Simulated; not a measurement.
# Grüneisen parameters and expansion of CsPt (hypothetical, P-6m2), part 3 of 4

Wanted: mode Grüneisen parameters of CsPt (hypothetical) and a free-energy fit over volumes. The crystal structure is hypothetical: it was made by swapping elements on a known structure type.

DFT PBE, scalar-relativistic, plane waves, PAW.

So far, highest frequency (cm⁻¹): step 6 (lattice dynamics at this volume, V/V0 1) 150.

### Step 7. Relaxing at fixed volume, V/V0 1.015

The volume is fixed at the new value while shape and atoms relax, so that only the volume differs between members of the series.

The cell differs from the one that the last finished run ended in (a 3.436 → 3.453 Å, b 3.436 → 3.453 Å, c 5.580 → 5.607 Å).

Input file input.yaml:

```yaml
crystal:
  lattice:
    - [3.4531553348, 0.0, 0.0]
    - [-1.7265776674, 2.9905202432, 0.0]
    - [0.0, 0.0, 5.6073277163]
  atoms:
    - { symbol: Cs, position: [0.0, 0.0, 0.5] }
    - { symbol: Pt, position: [0.6666666667, 0.3333333333, 0.0] }
kpoints:
  mp_grid: { grid: [15, 15, 8] }
hamiltonian:
  xc: pbe
scf:
  occupations: { method: methfessel_paxton, width: 0.15 }
output:
  forces: true
  stress: true
  eigenvalues: true
relax:
  adjacent_minimum: "off"
  f_tol: 0.001
  max_steps: 60
  cell: { stress_tol: 0.01, fix: [volume] }
```

The run is started by

```
$ dft run input.yaml --threads 4 --pin off --max-ram 8192MiB --backend cpu --events-out ev --progress --plain --runs-dir out
```

Numbers of over 12 decimals in the logs are rounded to 6 here.

Log:

```text
[...]
Crystal: 2 atoms, lattice volume = 57.905 Å³
Basis set: ecut = 420 eV, 1099 PW (Γ), exchange–correlation on 48×48×80 points (8 copies of the dense FFT grid, shifted against one another)
Bands: 18, of which v1, the nominal top of the filled ones, is band 14 counted from 1 (13 counted from 0)
Symmetry: 12 space group operations
[...]
k-point 134: bands = [... 10 lower, 9.5806, 9.6980, 9.9158, 12.1304, 13.3241, 16.0522, 16.6635, 16.8261]
--- Relaxed structure (3 steps of the walk, 3 accepted, 1 SCFs on fresh bases) ---
[...]
cell:  # Å, volume = 57.9054 Å³
    - [3.458138, 0, 0.0]
    - [-1.729069, 2.994835, 0.0]
    - [0.0, 0.0, 5.591182]
  atoms:
    - { symbol: Cs, position: [-2.775557561562891e-17, 0.0, 0.500000] }
    - { symbol: Pt, position: [0.666667, 0.333333, 0.0] }
[key lines of the parts left out:]
SCF converged after 7 iterations
Free energy (F): -18192.414412 eV
Fermi energy:    11.071109 eV
P = ⅓ Tr σ = -0.4264 GPa (-4.264 kbar)
```

Elapsed: 11 s, on 4 threads of Arm Neoverse V2, shared host; peak memory 0.49 GiB; 42 s of CPU time.

Step by step:

```tsv
step	energy less that of the first step (eV)	largest force component (eV/Å)	pressure (GPa)	volume (Å³)
1	0.0000	0.0000	-0.49	57.91
2	-0.0002	0.0000	-0.44	57.91
3	-0.0002	0.0000	-0.43	57.91
4*	-0.0002	0.0000	-0.43	57.91
```

Relaxation steps marked * repeat the geometry before them on a plane-wave basis chosen anew for their cell, so energy and pressure can jump there.

The run keeps the 12 symmetry operations that it works with, so distortions that break them were not tested.

```tsv
conventional cell, symmetrised	before	after	change
a (Å)	3.453	3.458	+0.1 %
b (Å)	3.453	3.458	+0.1 %
c (Å)	5.607	5.591	-0.3 %
volume (Å³/atom)	28.95	28.95	+0.0 %
```

The relaxed structure:

```
Cs Pt
1.0
     3.45814    0.00000    0.00000
    -1.72907    2.99483    0.00000
     0.00000    0.00000    5.59118
Cs Pt
1 1
Direct
  0.00000 0.00000 0.50000
  0.66667 0.33333 0.00000
```

The cell grew by 0.0 % in volume.

### Step 8. Lattice dynamics at this volume, V/V0 1.015

Phonons at this volume give one point of F(V, T); meshes stay fixed along the series.

Input file input.yaml:

```yaml
crystal:
  lattice:
    - [3.4581375179, 0.0, 0.0]
    - [-1.729068759, 2.9948349403, 0.0]
    - [0.0, 0.0, 5.5911822572]
  atoms:
    - { symbol: Cs, position: [0.0, 0.0, 0.5] }
    - { symbol: Pt, position: [0.6666666667, 0.3333333333, 0.0] }
kpoints:
  mp_grid: { grid: [15, 15, 8] }
hamiltonian:
  xc: pbe
scf:
  occupations: { method: methfessel_paxton, width: 0.15 }
output:
  eigenvalues: true
phonons:
  method: dfpt
  qmesh: [3, 3, 2]
  temperatures: { t_max: 1000, t_step: 50 }
  qpath:
    path:
      - [[0.0, 0.0, 0.0], [0.5, 0.0, 0.0], [0.33333333, 0.33333333, 0.0], [0.0, 0.0, 0.0], [0.0, 0.0, 0.5], [0.5, 0.0, 0.5], [0.33333333, 0.33333333, 0.5], [0.0, 0.0, 0.5]]
      - [[0.5, 0.0, 0.5], [0.5, 0.0, 0.0]]
      - [[0.33333333, 0.33333333, 0.5], [0.33333333, 0.33333333, 0.0]]
    npoints: 10
```

Log:

```text
[...]
Crystal: 2 atoms, lattice volume = 57.905 Å³
Basis set: ecut = 420 eV, 1105 PW (Γ), exchange–correlation on 48×48×80 points (8 copies of the dense FFT grid, shifted against one another)
Bands: 18, of which v1, the nominal top of the filled ones, is band 14 counted from 1 (13 counted from 0)
Symmetry: 12 space group operations
k-points: 135 of 1800 (time reversal used)
[...]
k-point 134: bands = [... 10 lower, 9.5806, 9.6980, 9.9158, 12.1304, 13.3241, 16.0522, 16.6635, 16.8261]
[...]
ASR residual: 1.032e-4 → 0.000e0 eV/Å²; symmetrization residual: 6.312e-5 eV/Å²
  ASR residual per site (eV/Å²): 3.04e-5 1.03e-4
  Γ frequencies (cm⁻¹): 0.00 0.00 0.00 29.64 29.64 89.01
--- Phonons (arbitrary-q DFPT): 6 irreducible q on the 3×3×2 mesh ---
[...]
interpolated dispersion: 93 rows × 6 modes
[...]
[key lines of the parts left out:]
SCF converged after 10 iterations
Free energy (F): -18192.414412 eV
Fermi energy:    11.071109 eV
```

The job ended after 3.6 min (4 threads; peak memory 1.7 GiB).

No LO-TO term. Phonon branches along the path, in cm⁻¹:

```tsv
point	branch 1	branch 2	branch 3	branch 4	branch 5	branch 6
Γ	0	0	0	30	30	89
halfway	-54	-29	20	58	83	105
M	-79	-46	17	76	79	146
halfway	-78	-56	15	78	94	140
K	-73	-70	12	78	121	124
halfway	-59	-37	20	70	82	112
Γ	0	0	0	30	30	89
halfway	12	12	28	28	46	88
A	19	19	24	24	75	79
halfway	-57	-26	56	64	73	104
L	-84	-44	43	75	75	145
halfway	-83	-58	42	74	95	139
H	-79	-71	40	75	121	124
halfway	-63	-37	60	65	77	112
A	19	19	24	24	75	79
jump to L	-84	-44	43	75	75	145
halfway	-82	-45	33	75	77	145
M	-79	-46	17	76	79	146
jump to H	-79	-71	40	75	121	124
halfway	-75	-72	30	76	121	124
K	-73	-70	12	78	121	124
```

The phonon branches as a text plot (rows in cm⁻¹):

```
    141 |      *****                     *****           ****
    131 |     *     * ***               *     * ***
    122 |    *       *   *             *       *             ****
    112 |           * *   *                   * *  *
    103 |          *   *              *      *   *
     93 |*  *           *    ****           *     * *
     83 | *********     *****    ***       *         *  *   *
     74 |  *   *********  **      *******************************
     64 |    **                  *   ****          **
     55 | * *               *       * ***           * *
     45 |  *               *         *   ****** ***  *   *
     35 |**                 **  *  **          *      **  *  **
     26 |                     ******                   **  *   *
     16 |  ******************  * ****                  **   *   *
      7 |**                  * **                     **
     -3 |*                    *      *
    -12 | **                **                       *
    -22 | * *              **       * *             * *
    -32 |  * *                       * *
    -41 |   * ***        ***            ***        * *   ***
    -51 |        **     *                  **     * *       *
    -60 |    *     *   *  *           *      *   * *
    -70 |     *     ******             **     ***            ****
    -80 |      ******                    **********      ******
         Γ      M    K        Γ   A       L    H       A|L M|H  K
```

The lowest solved frequency is -78.9 cm⁻¹, so the cell is unstable here and gives no valid free energy. The highest zone-centre mode (no LO–TO term) moved by -2.5 % for a volume change of +1.5 %.

### Step 9. Relaxing at fixed volume, V/V0 0.985

The volume is fixed at the new value while shape and atoms relax, so that only the volume differs between members of the series.

The cell differs from the one that the last finished run ended in (a 3.458 → 3.419 Å, b 3.458 → 3.419 Å, c 5.591 → 5.552 Å).

input.yaml, the sections that differ from step 8:

```yaml
crystal:
  lattice:
    - [3.4187933007, 0.0, 0.0]
    - [-1.7093966503, 2.9607618487, 0.0]
    - [0.0, 0.0, 5.5515297091]
  atoms:
    - { symbol: Cs, position: [0.0, 0.0, 0.5] }
    - { symbol: Pt, position: [0.6666666667, 0.3333333333, 0.0] }
output:
  forces: true
  stress: true
  eigenvalues: true
relax:
  adjacent_minimum: "off"
  f_tol: 0.001
  max_steps: 60
  cell: { stress_tol: 0.01, fix: [volume] }
# kpoints, hamiltonian, scf: as in step 8
# phonons: removed
```

Log:

```text
[...]
Crystal: 2 atoms, lattice volume = 56.194 Å³
Basis set: ecut = 420 eV, 1099 PW (Γ), exchange–correlation on 48×48×80 points (8 copies of the dense FFT grid, shifted against one another)
Bands: 18, of which v1, the nominal top of the filled ones, is band 14 counted from 1 (13 counted from 0)
Symmetry: 12 space group operations
[...]
k-point 134: bands = [... 10 lower, 9.9571, 10.0899, 10.3198, 12.6658, 13.7748, 16.6907, 17.2476, 17.4588]
--- Relaxed structure (3 steps of the walk, 3 accepted, 1 SCFs on fresh bases) ---
[...]
cell:  # Å, volume = 56.1939 Å³
    - [3.414126, -2.882810879669184e-11, 0.0]
    - [-1.707063, 2.956720, 0.0]
    - [0.0, 0.0, 5.566719]
  atoms:
    - { symbol: Cs, position: [-2.7755575615628914e-17, 0, 0.5] }
    - { symbol: Pt, position: [0.666667, 0.333333, 0.0] }
[key lines of the parts left out:]
SCF converged after 7 iterations
Free energy (F): -18192.414313 eV
Fermi energy:    11.550526 eV
P = ⅓ Tr σ = 0.4802 GPa (4.802 kbar)
```

The job ended after 10 s (4 threads; peak memory 0.49 GiB).

The steps of the relaxation:

```tsv
step	energy less that of the first step (eV)	largest force component (eV/Å)	pressure (GPa)	volume (Å³)
1	0.0000	0.0000	0.54	56.19
2	-0.0002	0.0000	0.49	56.19
3	-0.0002	0.0000	0.48	56.19
4*	-0.0002	0.0000	0.48	56.19
```

Relaxation steps marked * repeat the geometry before them on a plane-wave basis chosen anew for their cell, so energy and pressure can jump there.

The run keeps the 12 symmetry operations that it works with, so distortions that break them were not tested.

```tsv
conventional cell, symmetrised	before	after	change
a (Å)	3.419	3.414	-0.1 %
b (Å)	3.419	3.414	-0.1 %
c (Å)	5.552	5.567	+0.3 %
volume (Å³/atom)	28.10	28.10	+0.0 %
```

Final coordinates:

```xyz
2
Lattice="3.4141 0.0000 0.0000 -1.7071 2.9567 0.0000 0.0000 0.0000 5.5667" Properties=species:S:1:pos:R:3 pbc="T T T"
Cs    0.0000    0.0000    2.7834
Pt    1.7071    0.9856    0.0000
```

The cell grew by 0.0 % in volume.

### Step 10. Phonons, V/V0 0.985

Phonons at this volume give one point of F(V, T); meshes stay fixed along the series.

Input file input.yaml:

```yaml
crystal:
  lattice:
    - [3.4141257487, 0.0, 0.0]
    - [-1.7070628743, 2.9567196301, 0.0]
    - [0.0, 0.0, 5.5667194052]
  atoms:
    - { symbol: Cs, position: [0.0, 0.0, 0.5] }
    - { symbol: Pt, position: [0.6666666667, 0.3333333333, 0.0] }
kpoints:
  mp_grid: { grid: [15, 15, 8] }
hamiltonian:
  xc: pbe
scf:
  occupations: { method: methfessel_paxton, width: 0.15 }
output:
  eigenvalues: true
phonons:
  method: dfpt
  qmesh: [3, 3, 2]
  temperatures: { t_max: 1000, t_step: 50 }
  qpath:
    path:
      - [[0.0, 0.0, 0.0], [0.5, 0.0, 0.0], [0.33333333, 0.33333333, 0.0], [0.0, 0.0, 0.0], [0.0, 0.0, 0.5], [0.5, 0.0, 0.5], [0.33333333, 0.33333333, 0.5], [0.0, 0.0, 0.5]]
      - [[0.5, 0.0, 0.5], [0.5, 0.0, 0.0]]
      - [[0.33333333, 0.33333333, 0.5], [0.33333333, 0.33333333, 0.0]]
    npoints: 10
```

Log:

```text
[...]
Crystal: 2 atoms, lattice volume = 56.194 Å³
Basis set: ecut = 420 eV, 1099 PW (Γ), exchange–correlation on 48×48×80 points (8 copies of the dense FFT grid, shifted against one another)
Bands: 18, of which v1, the nominal top of the filled ones, is band 14 counted from 1 (13 counted from 0)
Symmetry: 12 space group operations
k-points: 135 of 1800 (time reversal used)
[...]
k-point 134: bands = [... 10 lower, 9.9571, 10.0899, 10.3198, 12.6658, 13.7748, 16.6907, 17.2476, 17.4588]
[...]
ASR residual: 5.994e-5 → 0.000e0 eV/Å²; symmetrization residual: 5.705e-5 eV/Å²
  ASR residual per site (eV/Å²): 4.07e-5 5.99e-5
  Γ frequencies (cm⁻¹): 0.00 0.00 0.00 29.41 29.41 93.74
--- Phonons (arbitrary-q DFPT): 6 irreducible q on the 3×3×2 mesh ---
[...]
interpolated dispersion: 93 rows × 6 modes
[...]
[key lines of the parts left out:]
SCF converged after 10 iterations
Free energy (F): -18192.414313 eV
Fermi energy:    11.550525 eV
```

It took 4.3 min on 4 threads; peak memory 1.6 GiB.

The lowest solved frequency is -79.2 cm⁻¹, so the cell is unstable here and gives no valid free energy. The highest zone-centre mode (no LO–TO term) moved by +2.7 % for a volume change of -1.5 %.

### Step 11. A cell at another volume, V/V0 1.03

Each volume of the series is relaxed in shape and positions, since modes respond to internal strain as well.

The cell differs from the one that the last finished run ended in (a 3.414 → 3.470 Å, b 3.414 → 3.470 Å, c 5.567 → 5.635 Å).

input.yaml, the sections that differ from step 10:

```yaml
crystal:
  lattice:
    - [3.4700828373, 0.0, 0.0]
    - [-1.7350414186, 3.0051798904, 0.0]
    - [0.0, 0.0, 5.6348150561]
  atoms:
    - { symbol: Cs, position: [0.0, 0.0, 0.5] }
    - { symbol: Pt, position: [0.6666666667, 0.3333333333, 0.0] }
output:
  forces: true
  stress: true
  eigenvalues: true
relax:
  adjacent_minimum: "off"
  f_tol: 0.001
  max_steps: 60
  cell: { stress_tol: 0.01, fix: [volume] }
# kpoints, hamiltonian, scf: as in step 10
# phonons: removed
```

Log:

```text
[...]
Crystal: 2 atoms, lattice volume = 58.761 Å³
Basis set: ecut = 420 eV, 1129 PW (Γ), exchange–correlation on 48×48×80 points (8 copies of the dense FFT grid, shifted against one another)
Bands: 18, of which v1, the nominal top of the filled ones, is band 14 counted from 1 (13 counted from 0)
Symmetry: 12 space group operations
[...]
k-point 134: bands = [... 10 lower, 9.3990, 9.5096, 9.7217, 11.8717, 13.1076, 15.7479, 16.3842, 16.5252]
--- Relaxed structure (3 steps of the walk, 3 accepted, 1 SCFs on fresh bases) ---
[...]
cell:  # Å, volume = 58.7611 Å³
    - [3.480346, -2.8952843465718105e-11, 0.0]
    - [-1.740173, 3.014068, 0.0]
    - [0.0, 0.0, 5.601633]
  atoms:
    - { symbol: Cs, position: [-2.775557561562891e-17, 0, 0.5] }
    - { symbol: Pt, position: [0.666667, 0.333333, 0.0] }
[key lines of the parts left out:]
SCF converged after 7 iterations
Free energy (F): -18192.411106 eV
Fermi energy:    10.840767 eV
P = ⅓ Tr σ = -0.8037 GPa (-8.037 kbar)
```

Wall time 14 s (4 threads); peak memory 0.51 GiB.

The steps of the relaxation:

```tsv
step	energy less that of the first step (eV)	largest force component (eV/Å)	pressure (GPa)	volume (Å³)
1	0.0000	0.0000	-0.93	58.76
2	-0.0006	0.0000	-0.83	58.76
3	-0.0006	0.0000	-0.80	58.76
4*	-0.0006	0.0000	-0.80	58.76
```

Relaxation steps marked * repeat the geometry before them on a plane-wave basis chosen anew for their cell, so energy and pressure can jump there.

The run keeps the 12 symmetry operations that it works with, so distortions that break them were not tested.

```tsv
conventional cell, symmetrised	before	after	change
a (Å)	3.470	3.480	+0.3 %
b (Å)	3.470	3.480	+0.3 %
c (Å)	5.635	5.602	-0.6 %
volume (Å³/atom)	29.38	29.38	-0.0 %
```

Final coordinates:

```cif
data_structure
_symmetry_space_group_name_H-M 'P 1'
_symmetry_Int_Tables_number 1
_cell_length_a 3.4803
_cell_length_b 3.4803
_cell_length_c 5.6016
_cell_angle_alpha 90.000
_cell_angle_beta 90.000
_cell_angle_gamma 120.000
_cell_volume 58.76
loop_
_atom_site_label
_atom_site_type_symbol
_atom_site_fract_x
_atom_site_fract_y
_atom_site_fract_z
_atom_site_occupancy
Cs1 Cs 0.00000 0.00000 0.50000 1
Pt2 Pt 0.66667 0.33333 0.00000 1
```

The cell shrank by 0.0 % in volume.

### Step 12. Lattice dynamics at this volume, V/V0 1.03

Phonons at this volume give one point of F(V, T); meshes stay fixed along the series.

Input file input.yaml:

```yaml
crystal:
  lattice:
    - [3.4803455365, 0.0, 0.0]
    - [-1.7401727682, 3.0140676485, 0.0]
    - [0.0, 0.0, 5.6016326322]
  atoms:
    - { symbol: Cs, position: [0.0, 0.0, 0.5] }
    - { symbol: Pt, position: [0.6666666667, 0.3333333333, 0.0] }
kpoints:
  mp_grid: { grid: [15, 15, 8] }
hamiltonian:
  xc: pbe
scf:
  occupations: { method: methfessel_paxton, width: 0.15 }
output:
  eigenvalues: true
phonons:
  method: dfpt
  qmesh: [3, 3, 2]
  temperatures: { t_max: 1000, t_step: 50 }
  qpath:
    path:
      - [[0.0, 0.0, 0.0], [0.5, 0.0, 0.0], [0.33333333, 0.33333333, 0.0], [0.0, 0.0, 0.0], [0.0, 0.0, 0.5], [0.5, 0.0, 0.5], [0.33333333, 0.33333333, 0.5], [0.0, 0.0, 0.5]]
      - [[0.5, 0.0, 0.5], [0.5, 0.0, 0.0]]
      - [[0.33333333, 0.33333333, 0.5], [0.33333333, 0.33333333, 0.0]]
    npoints: 10
```

Log:

```text
[...]
Crystal: 2 atoms, lattice volume = 58.761 Å³
Basis set: ecut = 420 eV, 1117 PW (Γ), exchange–correlation on 48×48×80 points (8 copies of the dense FFT grid, shifted against one another)
Bands: 18, of which v1, the nominal top of the filled ones, is band 14 counted from 1 (13 counted from 0)
Symmetry: 12 space group operations
k-points: 135 of 1800 (time reversal used)
[...]
k-point 134: bands = [... 10 lower, 9.3990, 9.5096, 9.7217, 11.8717, 13.1076, 15.7479, 16.3842, 16.5252]
[...]
ASR residual: 1.520e-4 → 0.000e0 eV/Å²; symmetrization residual: 6.055e-5 eV/Å²
  ASR residual per site (eV/Å²): 6.95e-5 1.52e-4
  Γ frequencies (cm⁻¹): 0.00 0.00 0.00 29.75 29.75 86.85
--- Phonons (arbitrary-q DFPT): 6 irreducible q on the 3×3×2 mesh ---
[...]
interpolated dispersion: 93 rows × 6 modes
[...]
[key lines of the parts left out:]
SCF converged after 10 iterations
Free energy (F): -18192.411106 eV
Fermi energy:    10.840769 eV
```

The job ended after 3.9 min (4 threads; peak memory 1.7 GiB; 15 min of CPU time).

The lowest solved frequency is -78.7 cm⁻¹, so the cell is unstable here and gives no valid free energy. The highest zone-centre mode (no LO–TO term) moved by -4.9 % for a volume change of +3.0 %.

### Step 13. Relaxing at fixed volume, V/V0 0.97

The volume is fixed at the new value while shape and atoms relax, so that only the volume differs between members of the series.

The cell differs from the one that the last finished run ended in (a 3.480 → 3.401 Å, b 3.480 → 3.401 Å, c 5.602 → 5.523 Å).

input.yaml, the sections that differ from step 12:

```yaml
crystal:
  lattice:
    - [3.4013501742, 0.0, 0.0]
    - [-1.7006750871, 2.9456556581, 0.0]
    - [0.0, 0.0, 5.5232050851]
  atoms:
    - { symbol: Cs, position: [0.0, 0.0, 0.5] }
    - { symbol: Pt, position: [0.6666666667, 0.3333333333, 0.0] }
output:
  forces: true
  stress: true
  eigenvalues: true
relax:
  adjacent_minimum: "off"
  f_tol: 0.001
  max_steps: 60
  cell: { stress_tol: 0.01, fix: [volume] }
# kpoints, hamiltonian, scf: as in step 12
# phonons: removed
```

Log:

```text
[...]
Crystal: 2 atoms, lattice volume = 55.338 Å³
Basis set: ecut = 420 eV, 1099 PW (Γ), exchange–correlation on 48×48×80 points (8 copies of the dense FFT grid, shifted against one another)
Bands: 18, of which v1, the nominal top of the filled ones, is band 14 counted from 1 (13 counted from 0)
Symmetry: 12 space group operations
[...]
k-point 134: bands = [... 10 lower, 10.1525, 10.2938, 10.5302, 12.9432, 14.0096, 17.0256, 17.5533, 17.7915]
--- Relaxed structure (3 steps of the walk, 3 accepted, 1 SCFs on fresh bases) ---
[...]
cell:  # Å, volume = 55.3381 Å³
    - [3.392289, 0, 0.0]
    - [-1.696145, 2.937808, 0.0]
    - [0.0, 0.0, 5.552751]
  atoms:
    - { symbol: Cs, position: [-2.7755575615628914e-17, 0, 0.500000] }
    - { symbol: Pt, position: [0.666667, 0.333333, 0.0] }
[key lines of the parts left out:]
SCF converged after 7 iterations
Free energy (F): -18192.410331 eV
Fermi energy:    11.800274 eV
P = ⅓ Tr σ = 1.0195 GPa (10.195 kbar)
```

It took 10 s on 4 threads; peak memory 0.49 GiB.

The steps of the relaxation:

```tsv
step	energy less that of the first step (eV)	largest force component (eV/Å)	pressure (GPa)	volume (Å³)
1	0.0000	0.0000	1.13	55.34
2	-0.0006	0.0000	1.03	55.34
3	-0.0006	0.0000	1.02	55.34
4*	-0.0006	0.0000	1.02	55.34
```

Relaxation steps marked * repeat the geometry before them on a plane-wave basis chosen anew for their cell, so energy and pressure can jump there.

Forces are held to the 12 operations that the run works with; a distortion that breaks them can't arise in this run.

```tsv
conventional cell, symmetrised	before	after	change
a (Å)	3.401	3.392	-0.3 %
b (Å)	3.401	3.392	-0.3 %
c (Å)	5.523	5.553	+0.5 %
volume (Å³/atom)	27.67	27.67	+0.0 %
```

The relaxed structure:

```xyz
2
Lattice="3.3923 0.0000 0.0000 -1.6961 2.9378 0.0000 0.0000 0.0000 5.5528" Properties=species:S:1:pos:R:3 pbc="T T T"
Cs    0.0000    0.0000    2.7764
Pt    1.6961    0.9793    0.0000
```

[end of part 3 of 4]

[Logs are printed without paths, hosts, clocks, repeated set-up lines and the standing remarks that a program may print on its own settings, such as how far it seeks lower states.]

[Hosts, paths, dates, database ids (printed as entryN), source tags and the programs' standing remarks are cut or masked in the printed files.]

[A step with changed settings may run another functional than the one named; its input shows which.]


